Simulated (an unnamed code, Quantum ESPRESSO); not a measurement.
# Cd(0001), 6 layers: vacuum level and surface dipole, part 3 of 6

Aim: the work function of each face of Cd(0001), 6 layers, and how it moves with functional, pseudopotentials and boundary condition.

Quantum ESPRESSO 7.5; plane-wave DFT, PBE, GBRV ultrasoft pseudopotentials; geometry and cross-check by the unnamed code with PAW datasets.

So far. Step 5 (Macroscopic average): Where the running mean is not flat inside, average.x's window, rounded to the grid, doesn't match the spacings there. Step 6 (Valence density): The density integrates to 72.000 electrons, as the 72 of the input ask.

**7. Projections on atomic orbitals**

projwfc.x splits the states by atom and orbital; the spilling says how much the atomic basis misses.

The input, pdos.in:

```
&projwfc
  prefix = 'scf'
  outdir = './out'
  filpdos = 'pdos'
  Emin = -3.048
  Emax = 8.952
  DeltaE = 0.1
  ngauss = 0
  degauss = 0.01
/
```

Run with:

```bash
$ OMP_NUM_THREADS=1 mpirun -n 4 projwfc.x -in pdos.in > pdos.out
```

Log:

```text
[banner, memory and clock lines left out]
Program PROJWFC v.7.5 starts

          URL

     ./out/scf.save/

     IMPORTANT: XC functional enforced from input :
     Exchange-correlation= PBE
                           (   1   4   3   4   0   0   0)
     Any further DFT definition will be discarded
     Please, verify this is what you really want

     Check: negative core charge=   -0.000001

     negative rho (up, down):  1.340E-01 0.000E+00

     Gaussian broadening (read from input): ngauss,degauss=   0    0.010000

     Calling projwave ....
     one sub-group per band group will be used

     linear algebra parallelized on   4 procs

  Problem Sizes
  natomwfc =           54
  nx       =           27
  nbnd     =           43
  nkstot   =           19
  npwx     =         1706
  nkb      =          108

     Atomic states used for projection
     (read from pseudopotential files):

     state #   1: atom   1 (Cd ), wfc  1 (l=2 m= 1)
     state #   2: atom   1 (Cd ), wfc  1 (l=2 m= 2)
     state #   3: atom   1 (Cd ), wfc  1 (l=2 m= 3)
     state #   4: atom   1 (Cd ), wfc  1 (l=2 m= 4)
     state #   5: atom   1 (Cd ), wfc  1 (l=2 m= 5)
     state #   6: atom   1 (Cd ), wfc  2 (l=0 m= 1)
     state #   7: atom   1 (Cd ), wfc  3 (l=1 m= 1)
     state #   8: atom   1 (Cd ), wfc  3 (l=1 m= 2)
     state #   9: atom   1 (Cd ), wfc  3 (l=1 m= 3)
     state #  10: atom   2 (Cd ), wfc  1 (l=2 m= 1)
     state #  11: atom   2 (Cd ), wfc  1 (l=2 m= 2)
     state #  12: atom   2 (Cd ), wfc  1 (l=2 m= 3)
     state #  13: atom   2 (Cd ), wfc  1 (l=2 m= 4)
     state #  14: atom   2 (Cd ), wfc  1 (l=2 m= 5)
     state #  15: atom   2 (Cd ), wfc  2 (l=0 m= 1)
     state #  16: atom   2 (Cd ), wfc  3 (l=1 m= 1)
     state #  17: atom   2 (Cd ), wfc  3 (l=1 m= 2)
     state #  18: atom   2 (Cd ), wfc  3 (l=1 m= 3)
     state #  19: atom   3 (Cd ), wfc  1 (l=2 m= 1)
     state #  20: atom   3 (Cd ), wfc  1 (l=2 m= 2)
     state #  21: atom   3 (Cd ), wfc  1 (l=2 m= 3)
     state #  22: atom   3 (Cd ), wfc  1 (l=2 m= 4)
     state #  23: atom   3 (Cd ), wfc  1 (l=2 m= 5)
     state #  24: atom   3 (Cd ), wfc  2 (l=0 m= 1)
     state #  25: atom   3 (Cd ), wfc  3 (l=1 m= 1)
     state #  26: atom   3 (Cd ), wfc  3 (l=1 m= 2)
     state #  27: atom   3 (Cd ), wfc  3 (l=1 m= 3)
     state #  28: atom   4 (Cd ), wfc  1 (l=2 m= 1)
     state #  29: atom   4 (Cd ), wfc  1 (l=2 m= 2)
     state #  30: atom   4 (Cd ), wfc  1 (l=2 m= 3)
     state #  31: atom   4 (Cd ), wfc  1 (l=2 m= 4)
     state #  32: atom   4 (Cd ), wfc  1 (l=2 m= 5)
     state #  33: atom   4 (Cd ), wfc  2 (l=0 m= 1)
     state #  34: atom   4 (Cd ), wfc  3 (l=1 m= 1)
     state #  35: atom   4 (Cd ), wfc  3 (l=1 m= 2)
     state #  36: atom   4 (Cd ), wfc  3 (l=1 m= 3)
     state #  37: atom   5 (Cd ), wfc  1 (l=2 m= 1)
     state #  38: atom   5 (Cd ), wfc  1 (l=2 m= 2)
     state #  39: atom   5 (Cd ), wfc  1 (l=2 m= 3)
     state #  40: atom   5 (Cd ), wfc  1 (l=2 m= 4)
     state #  41: atom   5 (Cd ), wfc  1 (l=2 m= 5)
     state #  42: atom   5 (Cd ), wfc  2 (l=0 m= 1)
     state #  43: atom   5 (Cd ), wfc  3 (l=1 m= 1)
     state #  44: atom   5 (Cd ), wfc  3 (l=1 m= 2)
     state #  45: atom   5 (Cd ), wfc  3 (l=1 m= 3)
     state #  46: atom   6 (Cd ), wfc  1 (l=2 m= 1)
     state #  47: atom   6 (Cd ), wfc  1 (l=2 m= 2)
     state #  48: atom   6 (Cd ), wfc  1 (l=2 m= 3)
     state #  49: atom   6 (Cd ), wfc  1 (l=2 m= 4)
     state #  50: atom   6 (Cd ), wfc  1 (l=2 m= 5)
     state #  51: atom   6 (Cd ), wfc  2 (l=0 m= 1)
     state #  52: atom   6 (Cd ), wfc  3 (l=1 m= 1)
     state #  53: atom   6 (Cd ), wfc  3 (l=1 m= 2)
     state #  54: atom   6 (Cd ), wfc  3 (l=1 m= 3)

[... projections of each state ...]
Lowdin Charges:

     Atom #   1: total charge =  11.9850, s =  0.7532,
     Atom #   1: total charge =  11.9850, p =  1.3077, pz=  0.2764, px=  0.5156, py=  0.5156,
     Atom #   1: total charge =  11.9850, d =  9.9241, dz2=  1.9880, dxz=  1.9906, dyz=  1.9906, dx2-y2=  1.9774, dxy=  1.9774,
     Atom #   2: total charge =  11.9922, s =  0.7132,
     Atom #   2: total charge =  11.9922, p =  1.3625, pz=  0.3604, px=  0.5010, py=  0.5010,
     Atom #   2: total charge =  11.9922, d =  9.9165, dz2=  1.9831, dxz=  1.9889, dyz=  1.9889, dx2-y2=  1.9778, dxy=  1.9778,
     Atom #   3: total charge =  11.9870, s =  0.7066,
     Atom #   3: total charge =  11.9870, p =  1.3653, pz=  0.3725, px=  0.4964, py=  0.4964,
     Atom #   3: total charge =  11.9870, d =  9.9151, dz2=  1.9830, dxz=  1.9884, dyz=  1.9884, dx2-y2=  1.9776, dxy=  1.9776,
     Atom #   4: total charge =  11.9870, s =  0.7066,
     Atom #   4: total charge =  11.9870, p =  1.3653, pz=  0.3725, px=  0.4964, py=  0.4964,
     Atom #   4: total charge =  11.9870, d =  9.9151, dz2=  1.9830, dxz=  1.9884, dyz=  1.9884, dx2-y2=  1.9776, dxy=  1.9776,
     Atom #   5: total charge =  11.9922, s =  0.7132,
     Atom #   5: total charge =  11.9922, p =  1.3625, pz=  0.3604, px=  0.5010, py=  0.5010,
     Atom #   5: total charge =  11.9922, d =  9.9165, dz2=  1.9831, dxz=  1.9889, dyz=  1.9889, dx2-y2=  1.9778, dxy=  1.9778,
     Atom #   6: total charge =  11.9850, s =  0.7532,
     Atom #   6: total charge =  11.9850, p =  1.3077, pz=  0.2764, px=  0.5156, py=  0.5156,
     Atom #   6: total charge =  11.9850, d =  9.9241, dz2=  1.9880, dxz=  1.9906, dyz=  1.9906, dx2-y2=  1.9774, dxy=  1.9774,
     Spilling Parameter:   0.0010
```

Read from the output:

```
spilling of the projection : 0.001
```

Projected DOS an atom over height of the atomic layer and energy from the Fermi level. Columns are the atomic layers from the bottom up.

Values in states/eV, 22 rows by 6 columns, each cell a mean:
```
0.646 0.545 0.469 0.469 0.545 0.646
0.378 0.398 0.344 0.344 0.398 0.378
0.389 0.389 0.420 0.420 0.389 0.389
0.274 0.220 0.321 0.321 0.220 0.274
0.253 0.171 0.145 0.145 0.171 0.253
0.480 0.492 0.332 0.332 0.492 0.480
0.348 0.358 0.405 0.405 0.358 0.348
0.272 0.253 0.381 0.381 0.253 0.272
0.349 0.300 0.251 0.251 0.300 0.349
0.279 0.297 0.247 0.247 0.297 0.279
0.339 0.332 0.337 0.337 0.332 0.339
0.271 0.297 0.331 0.331 0.297 0.271
0.280 0.216 0.246 0.246 0.216 0.280
0.356 0.311 0.226 0.226 0.311 0.356
0.169 0.210 0.248 0.248 0.210 0.169
0.300 0.246 0.264 0.264 0.246 0.300
0.153 0.182 0.150 0.150 0.182 0.153
0.178 0.186 0.215 0.215 0.186 0.178
0.136 0.158 0.167 0.167 0.158 0.136
0.137 0.174 0.138 0.138 0.174 0.137
0.107 0.166 0.179 0.179 0.166 0.107
0.149 0.106 0.097 0.097 0.106 0.149
```
Columns: height of the atomic layer (Å) from 7.73 to 22.3; rows upwards: energy from the Fermi level (eV) from -8.00 to 1.50.

The atomic orbitals miss 0.1 % of the occupied states; for empty states the projections can miss much more.

**8. Ground state: open boundaries by the effective screening medium**

The effective screening medium with bc1 puts vacuum on both sides and removes the images along the normal. The slab must sit about z = 0, symmetry is kept, and the .esm1 file holds the planar potential.

The input, esm.in:

```
&control
  prefix = 'esm'
  outdir = './out'
  pseudo_dir = './pseudo'
  calculation = 'scf'
  tprnfor = .true.
/
&system
  ibrav = 0
  nat = 6
  ntyp = 1
  ecutwfc = 40
  ecutrho = 200
  occupations = 'smearing'
  smearing = 'mv'
  degauss = 0.02
  assume_isolated = 'esm'
  esm_bc = 'bc1'
/
&electrons
  conv_thr = 1e-07
  mixing_beta = 0.4
  electron_maxstep = 120
  mixing_mode = 'local-TF'
/
ATOMIC_SPECIES
  Cd  112.4140  cd_pbe_v1.uspp.F.UPF
CELL_PARAMETERS angstrom
  2.98000000001292 0.00000000000000 0.00000000000000
  1.49000000000646 2.58075570328881 0.00000000000000
  0.00000000000000 0.00000000000000 30.05070000000000
ATOMIC_POSITIONS crystal
  Cd  0.666666666667 0.666666666667 -0.242658684949
  Cd  -0.000000000000 0.000000000000 -0.145532347263
  Cd  0.666666666667 0.666666666667 -0.046756642266
  Cd  0.000000000000 0.000000000000 0.046756653534
  Cd  0.666666666667 0.666666666667 0.145532358610
  Cd  -0.000000000000 0.000000000000 0.242658684949
K_POINTS automatic
  12 12 1 0 0 0
```

Run with:

```bash
$ OMP_NUM_THREADS=1 mpirun -n 4 pw.x -nk 4 -in esm.in > esm.out
```

Log:

```text
[banner, memory and clock lines left out]
Program PWSCF v.7.5 starts
[citation notice left out]

[...]
Message from routine setup:
[...]
bravais-lattice index     =            0
     lattice parameter (alat)  =       5.6314  a.u.
     unit-cell volume          =    1559.6040 (a.u.)^3
     number of atoms/cell      =            6
     number of atomic types    =            1
     number of electrons       =        72.00
     number of Kohn-Sham states=           43
     kinetic-energy cutoff     =      40.0000  Ry
     charge density cutoff     =     200.0000  Ry
     scf convergence threshold =      1.0E-07
     mixing beta               =       0.4000
     number of iterations used =            8  local-TF  mixing
     Exchange-correlation= SLA  PW   PBE  PBE
                           (   1   4   3   4   0   0   0)

     Effective Screening Medium Method
     Boundary Conditions: Vacuum-Slab-Vacuum
     total charge in unit cell        =   0.0000
     grid points for fit at edges     =        4

[...]
PseudoPot. # 1 for Cd read from file:
     ./pseudo/cd_pbe_v1.uspp.F.UPF
     Pseudo is Ultrasoft + core correction, Zval = 12.0
     Generated by new atomic code, or converted to UPF format
     Using radial grid of  889 points,  6 beta functions with:
                l(1) =   0
                l(2) =   0
                l(3) =   1
                l(4) =   1
                l(5) =   2
                l(6) =   2
     Q(r) pseudized with  6 coefficients,  rinner =    1.000   1.000   1.000
                                                       1.000   1.000

     atomic species   valence    mass     pseudopotential
     Cd               12.00   112.41400     Cd( 1.00)

     12 Sym. Ops., with inversion, found ( 6 have fractional translation)

[...]
number of k points=    19  Marzari-Vanderbilt smearing, width (Ry)=  0.0200
[...]
Dense  grid:    74607 G-vectors     FFT dimensions: (  27,  27, 256)

     Smooth grid:    53437 G-vectors     FFT dimensions: (  24,  24, 240)

     Check: negative core charge=   -0.000001

     Initial potential from superposition of free atoms

     starting charge      68.9998, renormalised to      72.0000

     negative rho (up, down):  1.373E-01 0.000E+00
     Starting wfcs are   54 randomized atomic wfcs

     Self-consistent Calculation

     iteration #  1     ecut=    40.00 Ry     beta= 0.40
     Davidson diagonalization with overlap
     c_bands:  1 eigenvalues not converged
     ethr =  1.00E-02,  avg # of iterations =  5.1

     Threshold (ethr) on eigenvalues was too large:
     Diagonalizing with lowered threshold

     Davidson diagonalization with overlap
     c_bands:  4 eigenvalues not converged
     ethr =  7.58E-04,  avg # of iterations =  7.1

     negative rho (up, down):  1.344E-01 0.000E+00

     total energy              =    -688.40292383 Ry
     estimated scf accuracy    <       0.71588777 Ry

     iteration #  2     ecut=    40.00 Ry     beta= 0.40
[...]
negative rho (up, down):  1.413E-01 0.000E+00

[...]
total energy              =    -688.17802497 Ry
     estimated scf accuracy    <       0.38919669 Ry

     iteration #  3     ecut=    40.00 Ry     beta= 0.40
[...]
negative rho (up, down):  1.546E-01 0.000E+00

[...]
total energy              =    -688.29851641 Ry
     estimated scf accuracy    <       0.03262247 Ry

     iteration #  4     ecut=    40.00 Ry     beta= 0.40
[...]
c_bands:  3 eigenvalues not converged
     c_bands:  3 eigenvalues not converged
     c_bands:  4 eigenvalues not converged
     c_bands:  5 eigenvalues not converged
     c_bands:  1 eigenvalues not converged
[...]
negative rho (up, down):  1.599E-01 0.000E+00

[...]
total energy              =    -688.31948553 Ry
     estimated scf accuracy    <       0.01368323 Ry

     iteration #  5     ecut=    40.00 Ry     beta= 0.40
[...]
c_bands:  2 eigenvalues not converged
     c_bands:  1 eigenvalues not converged
[...]
negative rho (up, down):  1.548E-01 0.000E+00

[...]
total energy              =    -688.32612784 Ry
     estimated scf accuracy    <       0.00479953 Ry

     iteration #  6     ecut=    40.00 Ry     beta= 0.40
[...]
negative rho (up, down):  1.417E-01 0.000E+00

[...]
total energy              =    -688.32060930 Ry
     estimated scf accuracy    <       0.01234401 Ry

[...]
iteration # 15     ecut=    40.00 Ry     beta= 0.40
[...]
negative rho (up, down):  1.340E-01 0.000E+00

[...]
total energy              =    -688.33246092 Ry
     estimated scf accuracy    <       0.00000011 Ry

     iteration # 16     ecut=    40.00 Ry     beta= 0.40
[...]
negative rho (up, down):  1.341E-01 0.000E+00

[...]
total energy              =    -688.33250012 Ry
     estimated scf accuracy    <       0.00000101 Ry

     iteration # 17     ecut=    40.00 Ry     beta= 0.40
[...]
negative rho (up, down):  1.341E-01 0.000E+00

[...]
total energy              =    -688.33249489 Ry
     estimated scf accuracy    <       0.00000011 Ry

     iteration # 18     ecut=    40.00 Ry     beta= 0.40
[...]
negative rho (up, down):  1.341E-01 0.000E+00

[...]
End of self-consistent calculation

          k = 0.0000 0.0000 0.0000 (  6703 PWs)   bands (ev):

   -13.7139 -13.6025 -13.5411 -13.5201 -13.4058 -13.4050 -13.1306 -13.1306
   -13.1067 -13.1067 -13.0088 -13.0088 -13.0081 -13.0081 -12.8906 -12.8906
   -12.8906 -12.8906 -12.5527 -12.5527 -12.4442 -12.4442 -12.4118 -12.3832
   -12.3832 -12.3669 -12.3669 -12.2554 -12.2554 -12.2551 -12.2551 -11.8871
   -11.3584 -10.3536  -9.3309  -8.0480  -6.2639  -4.6620  -2.9989  -1.2503
    -0.6873   0.2037   0.3246

          k = 0.0000 0.0962 0.0000 (  6679 PWs)   bands (ev):

   -13.6430 -13.5313 -13.4704 -13.4513 -13.3363 -13.3360 -13.1568 -13.1319
   -13.0680 -13.0454 -13.0350 -13.0335 -12.9469 -12.9461 -12.9163 -12.9162
   -12.8289 -12.8289 -12.6220 -12.5704 -12.5473 -12.4612 -12.4558 -12.4490
   -12.3952 -12.3737 -12.3509 -12.3404 -12.2622 -12.2616 -12.2227 -11.7090
   -11.1746 -10.1786  -9.1665  -7.9153  -6.0248  -4.4672  -2.8192  -1.0902
    -0.5283   0.3685   0.4843

[...]
the Fermi energy is    -3.7840 ev

!    total energy              =    -688.33250024 Ry
     estimated scf accuracy    <       0.00000002 Ry
     smearing contrib. (-TS)   =      -0.00090171 Ry
     internal energy E=F+TS    =    -688.33159852 Ry

     The total energy is F=E-TS. E is the sum of the following terms:
     one-electron contribution =   25717.73752635 Ry
     hartree contribution      =  -12826.26180097 Ry
     xc contribution           =    -236.15436597 Ry
     ewald contribution        =  -13343.65295793 Ry

     convergence has been achieved in  18 iterations

     negative rho (up, down):  1.341E-01 0.000E+00

     Forces acting on atoms (cartesian axes, Ry/au):

     atom    1 type  1   force =    -0.00000000    0.00000000   -0.00033197
     atom    2 type  1   force =    -0.00000000   -0.00000000   -0.00029200
     atom    3 type  1   force =     0.00000000    0.00000000   -0.00510818
     atom    4 type  1   force =    -0.00000000   -0.00000000    0.00510818
     atom    5 type  1   force =     0.00000000    0.00000000    0.00029200
     atom    6 type  1   force =     0.00000000    0.00000000    0.00033197

     Total force =     0.007251     Total SCF correction =     0.000127

[...]
```

Read from the output:

```
Fermi energy                                                   : -3.784 eV
vacuum line at the lower end of the cell, over the Fermi level : 3.784 eV
vacuum line at the upper end of the cell, over the Fermi level : 3.784 eV
```

The potential energy, planar mean oscillates, so the rows of the table below give means over windows of 2.94 Å about each position, cut where the curve ends. Its maxima inside the range that stand out by 2 % of the span (Å: eV): -5.9: 1.48, -2.9: 1.58, 0.0: 1.06, 2.9: 1.58, 5.9: 1.48. Its minima: -7.3: -14.0, -4.3: -14.1, -1.4: -14.2, 1.4: -14.2, 4.3: -14.1, 7.3: -14.0.

Electrostatic potential energy of an electron; zero at the Fermi level. Potential energy, planar mean against z; means over each step:

z (Å), potential energy, planar mean (eV) and a bar from the least value:
```
   -13.56        3.8 ##############################
   -10.62        3.7 ##############################
    -7.68       -5.1 ##
    -4.74       -5.5 #
    -1.80       -5.6 
     1.14       -5.7 
     4.08       -5.5 #
     7.02       -5.4 #
     9.96        3.4 #############################
    12.90        3.8 ##############################
```

The vacuum levels are read from the outermost 0.7 Å of the cell on either side.

The run needed 18 iterations to bring the estimated error under 1e-07 Ry; the largest force on any atom, held or free, is 0.13 eV/Å.

The upper level is 3.784 eV against 3.786 eV from the periodic run.

(Continued in part 4 of 6.)

[Logs are printed without paths, hosts, clocks, repeated set-up lines and the standing remarks that a program may print on its own settings, such as how far it seeks lower states.]

[Hosts, paths, dates, database ids (printed as entryN), source tags and the programs' standing remarks are cut or masked in the printed files.]

[Maps of the electrostatic potential energy from the unnamed code leave out the sawtooth potential of an applied field or a dipole correction, so their vacuum need not be flat; planar profiles and work functions include it.]
